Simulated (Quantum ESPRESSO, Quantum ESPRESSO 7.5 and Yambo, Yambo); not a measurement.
**A GW chain in Yambo: BP (honeycomb monolayer)**

Wanted: ground state, empty states, screening and self-energy for BP (honeycomb monolayer).

Method: PBE and many-body steps on it, plane waves, in Quantum ESPRESSO 7.5 and Yambo 5.3.0.

Report form: the programs' logs are mostly left out.

## 1. Set-up

The cell holds 2 atoms: 1 B and 1 P. Cell: a = 3.213 Å, b = 3.213 Å, c = 14.000 Å, α = 90.0°, β = 90.0°, γ = 120.0°. Vacuum lies along c.

The structure was relaxed with PBE. The runs that relaxed it are not among those shown.

## 2. Ground state

This step: Quantum ESPRESSO 7.5; DFT, PBE, plane waves, norm-conserving pseudopotentials.

The ground-state density comes first.

Contents of pw.in:

```
&control
  calculation = 'scf'
  prefix = 'x'
  outdir = 'o'
  pseudo_dir = 'pseudo'
/
&system
  ibrav = 0
  nat = 2
  ntyp = 2
  ecutwfc = 68.0
  nbnd = 9
  force_symmorphic = .true.
/
&electrons
  conv_thr = 1e-10
  electron_maxstep = 80
  mixing_beta = 0.5
/
ATOMIC_SPECIES
  B 10.81 B.upf
  P 30.974 P.upf
CELL_PARAMETERS angstrom
  3.2130031113 0.0000000002 0.0000000000
  -1.6065015558 2.7825423167 0.0000000000
  0.0000000000 0.0000000000 14.0000000000
ATOMIC_POSITIONS crystal
  B 0.3333333333 0.6666666667 0.5000000000
  P 0.6666666667 0.3333333333 0.5000000000
K_POINTS automatic
  12 12 1 0 0 0
```

On the command line:

```bash
$ OMP_NUM_THREADS=1 mpirun -n 4 pw.x -nk 4 -in pw.in > pw.out
```

Wall time 5.3 s (4 MPI ranks of Arm Neoverse V2, shared host); peak memory 0.33 GiB; 21 s of CPU time.

Numbers from this step:

```yaml
total_energy: -268.5435 eV
gap: 0.8986 eV
k_of_the_valence_top: 0.3333, 0.3333, 0
k_of_the_conduction_bottom: 0.3333, 0.3333, 0
least_direct_gap: 0.8986 eV
```

The gap is direct, at (0.333, 0.333, 0.000).

## 3. Bands along the symmetry lines

Levels along a band path, at the cheap level, show where the edges lie and whether the meshes to come will hold them.

Contents of pw.in:

```
&control
  calculation = 'bands'
  prefix = 'x'
  outdir = 'o'
  pseudo_dir = 'pseudo'
/
&system
  ibrav = 0
  nat = 2
  ntyp = 2
  ecutwfc = 68.0
  nbnd = 10
  force_symmorphic = .true.
/
&electrons
  conv_thr = 1e-9
  electron_maxstep = 80
  diago_full_acc = .true.
  diago_thr_init = 5e-6
/
ATOMIC_SPECIES
  B 10.81 B.upf
  P 30.974 P.upf
CELL_PARAMETERS angstrom
  3.2130031113 0.0000000002 0.0000000000
  -1.6065015558 2.7825423167 0.0000000000
  0.0000000000 0.0000000000 14.0000000000
ATOMIC_POSITIONS crystal
  B 0.3333333333 0.6666666667 0.5000000000
  P 0.6666666667 0.3333333333 0.5000000000
K_POINTS crystal
  25
  0.00000000 0.00000000 0.00000000 1
  0.06250000 0.00000000 0.00000000 1
  0.12500000 0.00000000 0.00000000 1
  0.18750000 0.00000000 0.00000000 1
  0.25000000 0.00000000 0.00000000 1
  0.31250000 0.00000000 0.00000000 1
  0.37500000 0.00000000 0.00000000 1
  0.43750000 0.00000000 0.00000000 1
  0.50000000 0.00000000 0.00000000 1
  0.47916667 0.04166667 0.00000000 1
  0.45833333 0.08333333 0.00000000 1
  0.43750000 0.12500000 0.00000000 1
  0.41666666 0.16666666 0.00000000 1
  0.39583333 0.20833333 0.00000000 1
  0.37500000 0.25000000 0.00000000 1
  0.35416666 0.29166666 0.00000000 1
  0.33333333 0.33333333 0.00000000 1
  0.29166666 0.29166666 0.00000000 1
  0.25000000 0.25000000 0.00000000 1
  0.20833333 0.20833333 0.00000000 1
  0.16666666 0.16666666 0.00000000 1
  0.12500000 0.12500000 0.00000000 1
  0.08333333 0.08333333 0.00000000 1
  0.04166667 0.04166667 0.00000000 1
  0.00000000 0.00000000 0.00000000 1
```

Elapsed: 3.5 s, on 4 MPI ranks; peak memory 0.26 GiB; 14 s of CPU time.

Numbers from this step:

```yaml
gap: 0.8986 eV
k_of_the_valence_top: 0.3333, 0.3333, 0
k_of_the_conduction_bottom: 0.3333, 0.3333, 0
least_direct_gap: 0.8986 eV
```

The gap is 0.899 eV, as in the run before at this level.

The electronic bands at the labelled points (eV, zero at the top of the highest filled band; v1 is the highest filled band, c1 the lowest empty one):

```
  point      v4     v3     v2     v1    c1    c2    c3    c4
      Γ  -13.69  -4.14  -1.67  -1.67  3.76  4.66  4.66  5.08
halfway  -12.76  -4.97  -3.13  -2.86  3.54  4.96  5.12  6.26
      M  -10.90  -8.32  -3.65  -1.05  1.48  2.84  7.84  8.78
halfway  -10.66  -8.12  -5.00  -0.71  1.39  4.83  7.55  8.05
      K  -10.26  -7.91  -6.26   0.00  0.90  6.40  7.27  8.46
halfway  -12.46  -5.29  -3.79  -2.80  4.55  4.83  5.39  6.45
      Γ  -13.69  -4.14  -1.67  -1.67  3.76  4.66  4.66  5.08
```

## 4. Empty states on the mesh, 9×9×1 mesh, 331 bands

The sums over transitions need many empty states on a uniform mesh; this step solves for them.

Contents of pw.in:

```
&control
  calculation = 'nscf'
  prefix = 'x'
  outdir = 'o'
  pseudo_dir = 'pseudo'
/
&system
  ibrav = 0
  nat = 2
  ntyp = 2
  ecutwfc = 68.0
  nbnd = 331
  force_symmorphic = .true.
/
&electrons
  conv_thr = 1e-9
  electron_maxstep = 80
  diago_full_acc = .true.
  diago_thr_init = 5e-6
/
ATOMIC_SPECIES
  B 10.81 B.upf
  P 30.974 P.upf
CELL_PARAMETERS angstrom
  3.2130031113 0.0000000002 0.0000000000
  -1.6065015558 2.7825423167 0.0000000000
  0.0000000000 0.0000000000 14.0000000000
ATOMIC_POSITIONS crystal
  B 0.3333333333 0.6666666667 0.5000000000
  P 0.6666666667 0.3333333333 0.5000000000
K_POINTS automatic
  9 9 1 0 0 0
```

Wall time 80 s (4 MPI ranks); peak memory 1.1 GiB.

Numbers from this step:

```
gap                                                           : 0.8986 eV
k of the valence top                                          : 0.3333, 0.3333, 0
k of the conduction bottom                                    : 0.3333, 0.3333, 0
least direct gap                                              : 0.8986 eV
k points computed                                             : 12
lowest point of the top converged band, above the valence top : 108.2425 eV
```

On this mesh the gap is 0.899 eV.

## 5. Conversion and set-up

This step: Yambo 5.3.0; conversion and set-up on PBE, plane waves, norm-conserving pseudopotentials.

The states are converted to the many-body program's format and the q mesh is built.

On the command line:

```bash
$ (cd o/x.save; p2y > p2y.log; mv SAVE ../..); yambo > setup.log
```

## 6. Screening and self-energy, 9×9×1 mesh, 156 bands, screening to 176.9 eV

Now the one-shot GW correction: screening in the RPA, then the self-energy of the levels asked for.

This step: G0W0 on PBE, plane waves, norm-conserving pseudopotentials.

Contents of gw2.in:

```
HF_and_locXC
gw0
dyson
ppa
em1d
rim_cut
rim_w
RandQpts= 3000000
RandGvec= 100 RL
CUTGeo= "slab z"
RandGvecW= 9 RL
EXXRLvcs= 68 Ry
VXCRLvcs= 272 Ry
Chimod= "HARTREE"
% BndsRnXp
 1 | 156 |
%
NGsBlkXp= 13 Ry
% LongDrXp
 1 | 1 | 0 |
%
% GbndRnge
 1 | 156 |
%
DysSolver= "n"
ExtendOut
PPAPntXp= 27.21138 eV
% QPkrange
 12 | 12 | 3 | 6 |
 1 | 1 | 3 | 6 |
%
```

On the command line:

```bash
$ OMP_NUM_THREADS=1 mpirun -n 4 yambo -F gw2.in -J gw2 -C gw2 > gw2.log
```

Numbers from this step:

```
G0W0 gap on the points computed              : 1.916 eV
starting gap on the mesh                     : 0.8986 eV
k of the valence top                         : 0.3333, 0.3333, 0
k of the conduction bottom                   : 0.3333, 0.3333, 0
least direct G0W0 gap on the computed points : 1.916 eV
Z at the valence top                         : 0.7176
Z at the conduction bottom                   : 0.7178
```

The gap on the mesh goes from 0.90 eV to 1.92 eV, a correction of +1.02 eV.

Limits: finite bands, cutoff and mesh. v1 is the top filled band, c1 the lowest empty one. Levels before and after the correction, in eV, zero at the valence-band top of each column:

|  | conduction bottom | valence top |
| --- | --- | --- |
| Kohn-Sham | 0.90 | 0.00 |
| G0W0 | 1.92 | 0.00 |

```csv
,level,energy (eV)
Kohn-Sham,(0.333 0.333 0) v2,-6.265
Kohn-Sham,(0.333 0.333 0) v1,0.000
Kohn-Sham,(0.333 0.333 0) c1,0.899
Kohn-Sham,(0.333 0.333 0) c2,6.397
G0W0,(0.333 0.333 0) v2,-6.424
G0W0,(0.333 0.333 0) v1,0.000
G0W0,(0.333 0.333 0) c1,1.916
G0W0,(0.333 0.333 0) c2,7.349
```

## 7. Where the time went

Times are wall times on the hardware named with each run, good to a factor of about two.

| step | time | memory (GiB) |
| --- | --- | --- |
| ground state | 5.3 s | 0.33 |
| bands along the symmetry lines | 3.5 s | 0.26 |
| empty states on the mesh | 80 s | 1.1 |

## 8. Results

* PBE gap: 0.90 eV, direct
* G0W0 gap on the mesh: 1.92 eV
* GW settings: 9×9×1 mesh, 156 bands, screening to 176.9 eV, Godby-Needs plasmon pole
* known limits: not at the basis limit

G0W0 moves the gap on the mesh from 0.90 eV to 1.92 eV (+1.02 eV), with Z of 0.72 and 0.72 at the edges. Only 2 of the mesh's irreducible points were corrected, so a valley elsewhere could overtake. The dearest step here is «screening and self-energy». Bands and cutoff are finite, so the gap is not at the basis limit. The miss can reach some tenths of an eV and take either sign; the mesh is an error of its own. In the G0W0 run levels were corrected at 2 k points alone, so a gap called «on the mesh» is the least over those, and an edge elsewhere would be missed.

[Paths, hosts, dates, memory and timing lines, banners, echoed tables and standing remarks are left out of the program output.]

[Logs are printed without paths, hosts, clocks, repeated set-up lines and the standing remarks that a program may print on its own settings, such as how far it seeks lower states.]

[Runs of the session that timed out or met a known fault of the program may be left out.]

[Hosts, paths, dates, database ids (printed as entryN), source tags and the programs' standing remarks are cut or masked in the printed files.]
